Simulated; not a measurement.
# What other settings do to the phonons of Sn2SeO (built on the sites of a database entry of SnSe), part 2 of 2

Wanted: the effect of changed and faulty phonon settings on Sn2SeO (built on the sites of a database entry of SnSe).

DFT LDA, scalar-relativistic, plane waves, PAW.

So far. Step 2 (Modes at Γ): Before it was imposed, the acoustic sum rule was missed by 1.4e-5 eV/Å². Small misses are needed for a sound result but don't prove that mesh and cutoff are converged. The lowest optical mode is imaginary, 177.9i cm⁻¹, so the energy falls along it.

The structure was built from a prototype and need not be the compound's stable phase.

## Step 4: Test: a typed displacement of 0.0005 Å

The change under test: a typed displacement of 0.0005 Å. A short step drowns in force noise and a long one picks up anharmonic terms. Against the base run the input also has finite displacements, to which this key belongs, in place of linear response, in the unit cell.

input.yaml reads:

```yaml
crystal:
  lattice:
    - [1.9848302533, -5.3535176757, 0.0]
    - [1.9848302533, 5.3535176757, 0.0]
    - [0.0, 0.0, 3.8965696267]
  atoms:
    - { symbol: Sn, position: [0.8859245316, 0.1140754684, 0.25] }
    - { symbol: Sn, position: [0.1467730621, 0.8532269379, 0.75] }
    - { symbol: Se, position: [0.6299681495, 0.3700318505, 0.25] }
    - { symbol: O, position: [0.3373342566, 0.6626657434, 0.75] }
kpoints:
  mp_grid: { grid: [12, 12, 12] }
hamiltonian:
  xc: lda
scf:
  occupations: { method: methfessel_paxton, width: 0.2 }
output:
  eigenvalues: true
phonons:
  method: fd
  supercell: [1, 1, 1]
  amplitude: 0.0005
```

The run is started by

```console
> dft run input.yaml --threads 8 --pin off --max-ram 14336MiB --backend cpu --events-out ev --progress --plain --runs-dir out
```

Numbers of over 12 decimals in the logs are rounded to 6 here.

Log:

```text
[...]
Crystal: 4 atoms, lattice volume = 82.809 Å³
Basis set: ecut = 420 eV, 1635 PW (Γ)
Bands: 30, of which v1, the nominal top of the filled ones, is band 25 counted from 1 (24 counted from 0)
Symmetry: 4 space group operations
k-points: 301 of 1728 (time reversal used)
[...]
SCF iter   1: F=—  HF=-17697.152763 eV  |F-HF|=—  |Δ(HF+E_count)|=         —  Δρ=1.52e-2  dr2=2.01e-1  ethr=1.77e-3  ⟨swp⟩=6.3  Hψ=39427  notcnv=0
[...]
SCF iter  13: F=-17697.112725 eV  HF=-17697.112725 eV  |F-HF|=0.00e0  |Δ(HF+E_count)|=    0.00e0  S|Δr|=    0.00e0  Δρ=3.08e-8  dr2=1.24e-12  ethr=1.00e-12  ⟨swp⟩=8.4  Hψ=40993  notcnv=0
SCF 1 converged in 13 iterations: F = -17697.112725 eV  dr2 = 1.24e-12
[...]
Symmetry: 2 space group operations
k-points: 518 of 1728 (time reversal used)
[...]
iter 1 solved again at ethr=1.24e-9 eV; its pass at ethr=3.10e-3 eV (dr2=6.19e-7 eV) is discarded
[...]
SCF iter   6: F=-17697.112724 eV  HF=-17697.112724 eV  |F-HF|=3.64e-12  |Δ(HF+E_count)|=  3.64e-12  S|Δr|=    0.00e0  Δρ=1.56e-8  dr2=2.04e-13  ethr=1.00e-12  ⟨swp⟩=4.0  Hψ=65867  notcnv=0
SCF 2 converged in 6 iterations: F = -17697.112724 eV  dr2 = 2.04e-13
k-points: 476 of 1728 (time reversal used)
[...]
SCF iter   9: F=-17697.112724 eV  HF=-17697.112724 eV  |F-HF|=3.64e-12  |Δ(HF+E_count)|=    0.00e0  S|Δr|=    0.00e0  Δρ=4.98e-9  dr2=3.10e-14  ethr=1.00e-12  ⟨swp⟩=4.5  Hψ=52291  notcnv=0
SCF 3 converged in 9 iterations: F = -17697.112724 eV  dr2 = 3.10e-14
[...]
SCF iter   3: F=-17697.112723 eV  HF=-17697.112723 eV  |F-HF|=0.00e0  |Δ(HF+E_count)|=    0.00e0  S|Δr|=    0.00e0  Δρ=1.11e-8  dr2=1.86e-13  ethr=1.00e-12  ⟨swp⟩=3.8  Hψ=58029  notcnv=0
SCF 4 converged in 3 iterations: F = -17697.112723 eV  dr2 = 1.86e-13
[...]
SCF iter   7: F=-17697.112725 eV  HF=-17697.112725 eV  |F-HF|=3.64e-12  |Δ(HF+E_count)|=  3.64e-12  S|Δr|=    0.00e0  Δρ=6.64e-9  dr2=5.80e-14  ethr=1.00e-12  ⟨swp⟩=5.0  Hψ=52261  notcnv=0
SCF 5 converged in 7 iterations: F = -17697.112725 eV  dr2 = 5.80e-14
[...]
SCF iter   9: F=-17697.112724 eV  HF=-17697.112724 eV  |F-HF|=3.64e-12  |Δ(HF+E_count)|=  3.64e-12  S|Δr|=    0.00e0  Δρ=5.34e-9  dr2=3.10e-14  ethr=1.00e-12  ⟨swp⟩=5.0  Hψ=49676  notcnv=0
SCF 6 converged in 9 iterations: F = -17697.112724 eV  dr2 = 3.10e-14
[...]
SCF iter   4: F=-17697.112724 eV  HF=-17697.112724 eV  |F-HF|=7.28e-12  |Δ(HF+E_count)|=    0.00e0  S|Δr|=    0.00e0  Δρ=5.13e-9  dr2=3.64e-14  ethr=1.00e-12  ⟨swp⟩=5.0  Hψ=50836  notcnv=0
SCF 7 converged in 4 iterations: F = -17697.112724 eV  dr2 = 3.64e-14
[...]
SCF iter   8: F=-17697.112724 eV  HF=-17697.112724 eV  |F-HF|=0.00e0  |Δ(HF+E_count)|=    0.00e0  S|Δr|=    0.00e0  Δρ=9.95e-9  dr2=7.46e-14  ethr=1.00e-12  ⟨swp⟩=5.0  Hψ=58316  notcnv=0
SCF 8 converged in 8 iterations: F = -17697.112724 eV  dr2 = 7.46e-14
[...]
SCF iter   8: F=-17697.112724 eV  HF=-17697.112724 eV  |F-HF|=0.00e0  |Δ(HF+E_count)|=    0.00e0  S|Δr|=    0.00e0  Δρ=1.17e-8  dr2=1.27e-13  ethr=1.00e-12  ⟨swp⟩=5.0  Hψ=55692  notcnv=0
SCF 9 converged in 8 iterations: F = -17697.112724 eV  dr2 = 1.27e-13
[...]
SCF iter   3: F=-17697.112724 eV  HF=-17697.112724 eV  |F-HF|=7.28e-12  |Δ(HF+E_count)|=  7.28e-12  S|Δr|=    0.00e0  Δρ=1.11e-8  dr2=1.92e-13  ethr=1.00e-12  ⟨swp⟩=4.0  Hψ=56702  notcnv=0
SCF 10 converged in 3 iterations: F = -17697.112724 eV  dr2 = 1.92e-13
[...]
SCF iter   6: F=-17697.112725 eV  HF=-17697.112725 eV  |F-HF|=0.00e0  |Δ(HF+E_count)|=  3.64e-12  S|Δr|=    0.00e0  Δρ=9.64e-9  dr2=7.25e-14  ethr=1.00e-12  ⟨swp⟩=5.0  Hψ=52828  notcnv=0
SCF 11 converged in 6 iterations: F = -17697.112725 eV  dr2 = 7.25e-14
[...]
SCF iter   8: F=-17697.112725 eV  HF=-17697.112725 eV  |F-HF|=0.00e0  |Δ(HF+E_count)|=    0.00e0  S|Δr|=    0.00e0  Δρ=8.95e-9  dr2=1.03e-13  ethr=1.00e-12  ⟨swp⟩=5.0  Hψ=50900  notcnv=0
SCF 12 converged in 8 iterations: F = -17697.112725 eV  dr2 = 1.03e-13
[...]
SCF iter   3: F=-17697.112724 eV  HF=-17697.112724 eV  |F-HF|=0.00e0  |Δ(HF+E_count)|=    0.00e0  S|Δr|=    0.00e0  Δρ=1.09e-8  dr2=1.90e-13  ethr=1.00e-12  ⟨swp⟩=3.9  Hψ=57446  notcnv=0
SCF 13 converged in 3 iterations: F = -17697.112724 eV  dr2 = 1.90e-13
SCF converged after 13 iterations
[...]
Free energy (F): -17697.112725 eV
[...]
Internal energy: -17697.115268 eV  (E = F + TS)
E sigma→0 (E₀):  -17697.113360 eV
Entropy (-TS):   0.002544 eV (0.636 meV/atom)
Fermi energy:    10.220135 eV
[...]
--- Forces (eV/Å), atoms counted from 1 ---
  atom   1  Sn     0.00000000     0.00030846     0.00000000
  atom   2  Sn     0.00000000     0.00016994    -0.00000000
  atom   3  Se     0.00000000     0.00011511    -0.00000000
  atom   4  O     -0.00000000    -0.00059287    -0.00000000
  max |Σ_I F_I| component: 6.41e-7 eV/Å
--- Band table (eV; the first three rows and the last of 301) ---
  k-point 0: bands = [... 21 lower, 6.0492, 7.1378, 7.7439, 8.5230, 13.2970, 13.4132, 14.1353, 14.2510, ... 1 higher]
  k-point 1: bands = [... 21 lower, 6.1183, 7.1701, 7.7522, 8.6114, 13.3491, 13.3661, 13.8828, 14.3000, ... 1 higher]
  k-point 2: bands = [... 21 lower, 6.3994, 7.2621, 7.7763, 8.8352, 12.9119, 13.1692, 13.9565, 14.1130, ... 1 higher]
  k-point 300: bands = [... 21 lower, 7.5266, 7.5329, 8.4814, 8.9778, 11.5119, 11.8538, 12.1433, 12.5128, ... 1 higher]
--- Phonons: 12 displaced members + reference (amplitude 0.0005 Å, Σ member SCF iterations 74) ---
  symmetry images taken by strict's conditions (phonons.symmetry_images: auto; settled by no image being taken that strict refuses)
  ASR residual: 5.574e-4 → 0.000e0 eV/Å²; symmetrization residual: 1.539e-4 eV/Å²
  largest component of a force at the reference: 5.9e-4 eV/Å
  ASR residual per site (eV/Å²): 1.19e-4 5.57e-4 3.53e-4 3.62e-4
[...]
density of states and harmonic sums: on the 17×17×16 q-mesh, interpolated from the force constants of a 1×1×1 supercell (no non-analytic term)
  largest difference from the sums on the solved wave vectors: F 4.12e-1 eV, S 5.37e-4 and C_V 1.41e-4 eV/K
  zero-point energy: 0.075030 eV/cell   skipped modes (ω ≤ 0): 2561, of them read as no rigid motion or as one in doubt: 2558 (3.545e0 modes/cell left out, lowest -179.37 cm⁻¹)   left out of the sums: 2.95e-1 of the cell's modes: C_V's classical limit lies that fraction below 3 k_B per atom; for a crystal, a wire or a layer, F and S can be off by more, and a phonons.interpolated_qmesh denser along its periods is the remedy for the sampling
```

The job ended after 4.9 min (8 threads of Arm Neoverse N1, shared host; peak memory 1.4 GiB; 38 min of CPU time).

This step gave:

```yaml
sum_rule_residual_before_enforcement: 5.57e-4 eV/Å²
```

Patterns of degenerate modes are one choice out of their space. Modes at Γ, with each element's share of the kinetic energy (negative means imaginary):

```
mode  frequency (cm⁻¹)  symmetry  Sn %  Se %  O %
   1            -177.9        B1    30     4   66
   2            -169.2        B2    31     3   66
   3               0.0  acoustic    71    24    5
   4               0.0  acoustic    71    24    5
   5               0.0  acoustic    71    24    5
   6              98.9        B1    55    16   28
   7              99.2        A1    50    46    4
   8             100.1        B2    73     2   25
   9             134.4        A1    68    30    2
  10             149.7        B1    43    56    0
  11             153.2        B2    24    71    4
  12             474.8        A1    10     0   89
```

With finite displacements and a typed displacement of 0.0005 Å in place of linear response, the modes at Γ move by less than 0.1 cm⁻¹.

## Step 5: Results

```
highest optical mode at the zone centre (no LO-TO term), base                             : 475 cm⁻¹
lowest optical zone-centre mode, base                                                     : -178 cm⁻¹
highest optical mode at the zone centre (no LO-TO term), a typed displacement of 0.0005 Å : 475 cm⁻¹
lowest optical zone-centre mode, a typed displacement of 0.0005 Å                         : -178 cm⁻¹
```

With a path without a q mesh the run was refused at the start: a path without a q mesh. With finite displacements and a typed displacement of 0.0005 Å in place of linear response, the modes at Γ move by less than 0.1 cm⁻¹. The base run itself has imaginary modes: it ran to its end, but the structure is not a minimum. With no gap, or one that is small against the smearing, the frequencies hang on the k mesh and the smearing, most of all near Kohn anomalies. Spin-orbit coupling is left out, which can matter for the heavy elements here. The starting cell was built on a prototype and not taken from a measurement, so the phase need not exist. These are harmonic frequencies at zero temperature: anharmonic shifts, linewidths and thermal expansion are left out.

[Logs are printed without paths, hosts, clocks, repeated set-up lines and the standing remarks that a program may print on its own settings, such as how far it seeks lower states.]

[Hosts, paths, dates, database ids (printed as entryN), source tags and the programs' standing remarks are cut or masked in the printed files.]
